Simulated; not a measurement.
# Transmission past a defect: W wire along [100], 2 atoms a period, Mn in place of one W

What does the defect do to the conductance?

Program: an electronic-structure code. Level of theory: DFT PBE, plane waves, PAW; relaxation of a wire's period, in the first sound run; inputs show where later runs differ. Results are calculated unless marked as measured.

Most raw output is cut from this account.

## 1. Set-up

The cell holds 2 atoms: 2 W. Its edges and angles: a = 8.385 Å, b = 8.385 Å, c = 3.170 Å, α = 90.0°, β = 90.0°, γ = 90.0°. Vacuum lies along a and b. The structure's axis is c.

## 2. Relaxing the period

Band widths follow the bond lengths, so the wire is relaxed first. The atoms and the third cell vector are free; the box across stays fixed as vacuum. A Fermi-Dirac smearing is set since the result may be a metal. The pressure printed is a third of the stress's trace over the whole box, vacuum included; only the stress along the axis is relaxed.

input.yaml reads:

```yaml
crystal:
  lattice:
    - [8.385, 0.0, 0.0]
    - [0.0, 8.385, 0.0]
    - [0.0, 0.0, 3.17]
  atoms:
    - { symbol: W, position: [0.405485987, 0.405485987, 0.0] }
    - { symbol: W, position: [0.594514013, 0.594514013, 0.5] }
kpoints:
  mp_grid: { grid: [1, 1, 26] }
scf:
  occupations: { method: fermi_dirac, width: 0.05 }
hamiltonian:
  xc: pbe
relax:
  cell: { fix: [a, b, alpha, beta, gamma] }
  max_steps: 60
```

Run with:

```bash
> dft run input.yaml --threads 4 --pin off --max-ram 16384MiB --backend cpu --events-out ev --progress --plain --runs-dir out
```

Wall time 6.7 s (4 threads of Arm Neoverse V1, shared host); peak memory 0.48 GiB; 25 s of CPU time.

The steps of the relaxation:

```tsv
step	energy less that of the first step (eV)	largest force component (eV/Å)	pressure (GPa)	volume (Å³)
1	0.0000	4.6571	-6.58	222.88
2	-2.3614	2.5334	-3.47	220.43
3	-1.4195	7.6935	6.71	215.20
4	-2.6853	1.0396	-1.61	215.06
5	-2.7522	0.2802	0.21	209.60
6	-2.7542	0.0843	-0.07	208.89
7	-2.7547	0.0005	-0.05	209.40
8*	-2.7541	0.0005	-0.04	209.40
```

Relaxation steps marked * repeat the geometry before them on a plane-wave basis chosen anew for their cell, so energy and pressure can jump there. Relaxation step 3 was tried and not accepted.

Forces are held to the 8 operations that the run works with; a distortion that breaks them can't arise in this run.

```tsv
cell as run	before	after	change
c (Å)	3.170	2.978	-6.0 %
```

The atoms that moved most (Å, along periodic axes as changes of fractional coordinates times the final cell, across vacuum about the mean position):

```tsv
atom	dx	dy	dz	length
W1	0.173	0.173	0.000	0.244
W2	-0.173	-0.173	0.000	0.244
```

Final coordinates:

```xyz
2
Lattice="8.3850 0.0000 0.0000 0.0000 8.3850 0.0000 0.0000 0.0000 2.9783" Properties=species:S:1:pos:R:3
W     3.5725    3.5725    0.0000
W     4.8125    4.8125    1.4892
```

This step gave:

| Property | Result |
| --- | --- |
| energy at zero smearing | -20762.0595 eV |
| cell length along the wire | 2.978 Å |

The cell's length comes to 2.978 Å with spin left out.

## 3. Bands of the perfect wire

This step: DFT PBE, plane waves, PAW; channels and complex bands of a perfect wire.

At the relaxed period the Bloch states of the perfect wire are found at each energy: those that move forward count the open channels, and those that decay describe how a disturbance dies away inside the wire itself. An energy step of 0.05 eV is too coarse for the program's thermal average, and saves time.

input.yaml reads:

```yaml
crystal:
  lattice:
    - [8.385, 0.0, 0.0]
    - [0.0, 8.385, 0.0]
    - [0.0, 0.0, 2.9783318098]
  atoms:
    - { symbol: W, position: [0.426063455, 0.426063455, 0.0] }
    - { symbol: W, position: [0.573936545, 0.573936545, 0.5] }
kpoints:
  mp_grid: { grid: [1, 1, 27] }
scf:
  occupations: { method: fermi_dirac, width: 0.05 }
hamiltonian:
  xc: pbe
output:
  transmission:
    e_range: [-1.5, 1.5]
    de: 0.05
    kmesh: [1, 1]
    reduced_basis: true
    leads: [[0, 0]]
basis:
  ecutwfc: "340 eV"
```

Run time: 12 s. Hardware: 4 threads; peak memory 0.58 GiB; 42 s of CPU time.

Numbers from this step:

| Property | Result |
| --- | --- |
| energy at zero smearing | -20762.0499 eV |
| channels at the energy nearest the Fermi level, one spin | 4 |
| band gap | 0 eV |

Table of open channels of the lead, one spin by energy, zero at the Fermi level:

energy (eV), open channels of the lead, one spin and a bar from the least value:
```
    -1.50       3.00 ##########
    -1.35       3.00 ##########
    -1.20       3.00 ##########
    -1.05       3.00 ##########
    -0.95       3.00 ##########
    -0.80       3.00 ##########
    -0.65       3.00 ##########
    -0.50       3.00 ##########
    -0.35       4.00 ####################
    -0.20       4.00 ####################
    -0.05       4.00 ####################
     0.00       4.00 ####################
     0.05       4.00 ####################
     0.20       2.00 
     0.35       2.00 
     0.50       2.00 
     0.65       2.00 
     0.80       4.00 ####################
     0.95       4.00 ####################
     1.05       4.00 ####################
     1.20       4.00 ####################
     1.35       4.00 ####################
     1.50       5.00 ##############################
```

The slowest values at each energy, most degenerate partners merged, listed up to 1.5 1/Å. Table of Im kz of the slowest decaying states by energy, zero at the Fermi level:

```tsv
energy (eV)	decay 1 (Å⁻¹)	decay 2 (Å⁻¹)	decay 3 (Å⁻¹)	decay 4 (Å⁻¹)
-1.50	0.143	0.149	0.476	0.858
-1.40	0.153	0.154	0.484	0.842
-1.25	0.155	0.162	0.492	0.817
-1.15	0.152	0.163	0.495	0.801
-1.00	0.144	0.157	0.496	0.775
-0.90	0.135	0.149	0.495	0.757
-0.80	0.137	0.141	0.492	0.739
-0.65	0.108	0.169	0.486	0.711
-0.55	0.0741	0.181	0.480	0.692
-0.40	0.191	0.469	0.662	0.811
-0.30	0.194	0.461	0.642	0.790
-0.20	0.195	0.451	0.620	0.769
-0.05	0.191	0.434	0.587	0.735
0.00	0.189	0.427	0.575	0.723
0.05	0.187	0.420	0.564	0.711
0.20	0.0715	0.175	0.397	0.527
0.30	0.0900	0.164	0.379	0.501
0.40	0.101	0.150	0.359	0.473
0.55	0.106	0.119	0.323	0.429
0.65	0.0869	0.1000	0.294	0.396
0.80	0.0534	0.238	0.342	0.475
0.90	0.185	0.301	0.432	0.784
1.00	0.0425	0.0974	0.126	0.252
1.15	0.120	0.153	0.225	0.295
1.25	0.146	0.222	0.270	0.719
1.40	0.151	0.173	0.324	0.689
1.50	0.187	0.216	0.354	0.668
```

At the computed energy nearest the Fermi level there are 4 channels a spin.

## 4. Relaxation of the scattering region

This step: DFT PBE, plane waves, PAW; relaxation of a junction in a wire, ends held.

System of this step: W wire along [100], 2 atoms a period, Mn in place of one W. The cell holds 18 atoms: 17 W and 1 Mn. Cell: a = 8.385 Å, b = 8.385 Å, c = 26.805 Å, α = 90.0°, β = 90.0°, γ = 90.0°. Regions: held atoms, 12 atoms (12 W); free atoms, 6 atoms (5 W and 1 Mn). Vacuum lies along a and b. The structure's axis is c.

6 atoms at the defect are free to relax, while 12 stay where the perfect wire has them, so that the ends still repeat as a lead. The cutoff is set under the files' recommended one to save time.

input.yaml reads:

```yaml
crystal:
  lattice:
    - [8.385, 0.0, 0.0]
    - [0.0, 8.385, 0.0]
    - [0.0, 0.0, 26.8049862879]
  atoms:
    - { symbol: W, position: [0.426063455, 0.426063455, 0.0] }
    - { symbol: W, position: [0.573936545, 0.573936545, 0.055555556] }
    - { symbol: W, position: [0.426063455, 0.426063455, 0.111111111] }
    - { symbol: W, position: [0.573936545, 0.573936545, 0.166666667] }
    - { symbol: W, position: [0.426063455, 0.426063455, 0.222222222] }
    - { symbol: W, position: [0.573936545, 0.573936545, 0.277777778] }
    - { symbol: W, position: [0.426063455, 0.426063455, 0.333333333] }
    - { symbol: W, position: [0.573936545, 0.573936545, 0.388888889] }
    - { symbol: Mn, position: [0.426063455, 0.426063455, 0.444444444], spin: 4.0 }
    - { symbol: W, position: [0.573936545, 0.573936545, 0.5] }
    - { symbol: W, position: [0.426063455, 0.426063455, 0.555555556] }
    - { symbol: W, position: [0.573936545, 0.573936545, 0.611111111] }
    - { symbol: W, position: [0.426063455, 0.426063455, 0.666666667] }
    - { symbol: W, position: [0.573936545, 0.573936545, 0.722222222] }
    - { symbol: W, position: [0.426063455, 0.426063455, 0.777777778] }
    - { symbol: W, position: [0.573936545, 0.573936545, 0.833333333] }
    - { symbol: W, position: [0.426063455, 0.426063455, 0.888888889] }
    - { symbol: W, position: [0.573936545, 0.573936545, 0.944444444] }
magnetization:
  spin_polarized: true
kpoints:
  mp_grid: { grid: [1, 1, 1] }
scf:
  occupations: { method: fermi_dirac, width: 0.1 }
hamiltonian:
  xc: pbe
relax:
  constraints: [{ sites: [0, 1, 2, 3, 4, 5, 12, 13, 14, 15, 16, 17] }]
  f_tol: 0.07
  max_steps: 30
basis:
  ecutwfc: "340 eV"
```

Elapsed: 2 min, on 4 threads; peak memory 1.7 GiB.

Relaxation path:

```tsv
step	energy less that of the first step (eV)	largest force component (eV/Å)
1	0.0000	0.7257
2	-0.0667	0.3255
3	-0.0936	0.3907
4	-0.1191	0.5262
5	-0.1458	0.0914
6	-0.1469	0.0072
```

The atoms that moved most (Å):

```tsv
atom	dx	dy	dz	length
Mn9	0.227	0.227	0.012	0.321
W10	0.043	0.043	0.045	0.076
W8	0.031	0.031	-0.038	0.058
W11	0.029	0.029	-0.017	0.045
W7	0.010	0.010	0.034	0.037
W12	0.018	0.018	0.021	0.033
```

Numbers from this step:

```yaml
energy_at_zero_smearing: -180373.4276 eV
total_moment: 0.2838 μB
absolute_moment: 4.173 μB
```

Site moment by atom:

```tsv
atom	site moment (μB)
W1	0.024
W2	-0.026
W3	0.027
W4	-0.039
W5	0.043
W6	-0.093
W7	0.142
W8	-0.248
Mn9	0.935
W10	-0.248
W11	0.142
W12	-0.097
W13	0.045
W14	-0.040
W15	0.028
W16	-0.026
W17	0.024
W18	-0.031
```

The largest force component on a free atom ends at 0.007 eV/Å, under the limit of 0.07. Mn ends nearest to W at 2.13 Å, W at 2.13 Å, W at 2.96 Å and W at 2.97 Å; its sphere holds +0.94 μB.

## 5. Transmission

This step: DFT PBE, plane waves, PAW; transmission of a junction in a wire.

The cell is now read as a scatterer between two semi-infinite leads, named by two sites one period apart. The scattering states in its self-consistent potential are matched to the leads' states at each energy. One point across is taken, as for a wire in vacuum.

input.yaml reads:

```yaml
crystal:
  lattice:
    - [8.385, 0.0, 0.0]
    - [0.0, 8.385, 0.0]
    - [0.0, 0.0, 26.8049862879]
  atoms:
    - { symbol: W, position: [0.426063455, 0.426063455, -1.0e-10] }
    - { symbol: W, position: [0.573936545, 0.573936545, 0.0555555559] }
    - { symbol: W, position: [0.426063455, 0.426063455, 0.1111111109] }
    - { symbol: W, position: [0.573936545, 0.573936545, 0.1666666669] }
    - { symbol: W, position: [0.426063455, 0.426063455, 0.2222222219] }
    - { symbol: W, position: [0.573936545, 0.573936545, 0.2777777779] }
    - { symbol: W, position: [0.4272959691, 0.4272959691, 0.3346068273], spin: 0.14 }
    - { symbol: W, position: [0.5776148692, 0.5776148692, 0.38747789], spin: -0.25 }
    - { symbol: Mn, position: [0.453077408, 0.453077408, 0.4448836522], spin: 0.94 }
    - { symbol: W, position: [0.5790630869, 0.5790630869, 0.5016786893], spin: -0.25 }
    - { symbol: W, position: [0.429556202, 0.429556202, 0.5549282284], spin: 0.14 }
    - { symbol: W, position: [0.5760665849, 0.5760665849, 0.6119091167], spin: -0.1 }
    - { symbol: W, position: [0.426063455, 0.426063455, 0.6666666669] }
    - { symbol: W, position: [0.573936545, 0.573936545, 0.7222222219] }
    - { symbol: W, position: [0.426063455, 0.426063455, 0.7777777779] }
    - { symbol: W, position: [0.573936545, 0.573936545, 0.8333333329] }
    - { symbol: W, position: [0.426063455, 0.426063455, 0.8888888889] }
    - { symbol: W, position: [0.573936545, 0.573936545, 0.9444444444] }
magnetization:
  spin_polarized: true
kpoints:
  mp_grid: { grid: [1, 1, 3] }
scf:
  occupations: { method: fermi_dirac, width: 0.05 }
hamiltonian:
  xc: pbe
output:
  transmission:
    e_range: [-1.5, 1.5]
    de: 0.05
    kmesh: [1, 1]
    reduced_basis: true
    leads: [[16, 0]]
  dos: { projected: true, e_range: [-4, 3] }
  write_potential: true
  write_density: true
  volumetric_format: npy
  elf: true
basis:
  ecutwfc: "340 eV"
```

Elapsed: 7 min, on 4 threads; peak memory 3.8 GiB.

This step gave:

- energy at zero smearing: -180373.4739 eV
- total moment: 0.5047 μB
- absolute moment: 6.451 μB
- transmission at the energy nearest the Fermi level, spin up: 2.580
- transmission at the energy nearest the Fermi level, spin down: 2.550
- channels at the energy nearest the Fermi level, spin up: 3
- channels at the energy nearest the Fermi level, spin down: 3
- step of the lead's Hamiltonian: 25.3 meV

The transmission by energy, zero at the Fermi level:

```tsv
energy (eV)	spin up	spin down
-1.50	2.26	2.90
-1.40	2.24	2.88
-1.30	2.21	2.86
-1.20	2.19	2.84
-1.10	2.19	2.78
-1.00	2.18	2.64
-0.90	2.21	2.38
-0.80	2.43	2.38
-0.65	2.50	2.57
-0.55	2.48	2.60
-0.45	2.77	2.80
-0.35	3.07	3.08
-0.30	3.09	3.11
-0.25	3.06	3.10
-0.15	2.89	3.00
-0.05	2.67	2.58
0.00	2.58	2.55
0.05	2.33	2.48
0.15	1.83	1.67
0.25	1.83	1.65
0.35	1.91	1.63
0.45	1.56	1.58
0.55	1.51	1.76
0.60	1.57	1.68
0.65	1.25	1.44
0.80	2.08	3.04
0.90	0.0937	0.886
1.00	0.468	1.24
1.10	2.20	2.24
1.15	2.35	2.41
1.20	1.99	2.28
1.30	2.63	3.17
1.40	2.60	3.51
1.50	2.76	3.61
```

The open channels of the lead by energy, zero at the Fermi level:

```tsv
energy (eV)	spin up	spin down
-1.50	3	3
-1.40	3	3
-1.30	3	3
-1.20	3	3
-1.10	3	3
-1.00	3	3
-0.90	3	3
-0.80	3	3
-0.65	3	3
-0.55	3	3
-0.45	4	4
-0.35	4	4
-0.25	4	4
-0.15	4	4
-0.05	3	3
0.00	3	3
0.05	3	3
0.15	2	2
0.25	2	2
0.35	2	2
0.45	2	2
0.55	2	2
0.65	2	2
0.80	4	4
0.90	1	1
1.00	3	3
1.10	4	4
1.20	4	4
1.30	5	5
1.40	5	5
1.50	5	5
```

Projected DOS an atom over height of the atomic layer and energy from the Fermi level.  broadened by a Gaussian of 0.15 eV, since few k-points sample the long cell.

Ten even steps from '0' (0.28 states/eV) to '9' (3.40 states/eV), each cell a mean:
```
345435424534543444
766755757557667767
776654797456677777
333332464233333322
111111232121111111
111121121121111111
222222121222222222
222222121222222222
122112121211221121
212122222221222222
221122222221122212
222222221222222212
333333343333333333
555555676544555555
887888898888788777
777887686778777888
888776797778888888
445443575445554455
111110121111111111
000000000000000000
000000000000000000
000000000000000000
```
Columns: height of the atomic layer (Å) from 1.49 to 26.8; rows upwards: energy from the Fermi level (eV) from -3.98 to 1.47.

Site moment by atom:

```tsv
atom	site moment (μB)
W1	0.10
W2	-0.09
W3	0.09
W4	-0.09
W5	0.11
W6	-0.14
W7	0.19
W8	-0.29
Mn9	1.06
W10	-0.29
W11	0.19
W12	-0.15
W13	0.11
W14	-0.10
W15	0.09
W16	-0.09
W17	0.10
W18	-0.10
```

Spin density in the ca plane at fractional y = 0.430, with atoms of W and Mn within 0.2 Å of it.

Ten even steps from '0' (0.0 e/Å³) to '9' (1.4 e/Å³), each cell a mean:
```
00000000000000000000000000000000000000000000
00000000000000000000000000000000000000000000
00000000000000000000000000000000000000000000
00000000000000000000000000000000000000000000
00000000000000000000000000000000000000000000
00000000000000000000000000000000000000000000
00000000000000000000000000000000000000000000
00000000000000000000000000000000000000000000
00000000000000000000000000000000000000000000
00000000000000000000000000000000000000000000
00000000000000000000000021000000000000000000
00000000000000000000000285100000000000000000
00000000000000000000000396100000000000000000
00000000000000000000000132000000000000000000
00000000000000000000000010000000000000000000
00000000000000000000000000000000000000000000
00000000000000000000000000000000000000000000
00000000000000000000000000000000000000000000
00000000000000000000000000000000000000000000
00000000000000000000000000000000000000000000
00000000000000000000000000000000000000000000
00000000000000000000000000000000000000000000
00000000000000000000000000000000000000000000
```
Columns run along c (16.0 Å, from fractional 0.12 to 0.71 of the cell), rows up along a (8.4 Å). Atoms in or near the plane, at fractional coordinates: W at (0.22, 0.43), W at (0.33, 0.43), Mn at (0.44, 0.45), W at (0.55, 0.43), W at (0.67, 0.43).

(Part 1 of 2 ends here.)

[Logs are printed without paths, hosts, clocks, repeated set-up lines and the standing remarks that a program may print on its own settings, such as how far it seeks lower states.]

[Hosts, paths, dates, database ids (printed as entryN), source tags and the programs' standing remarks are cut or masked in the printed files.]
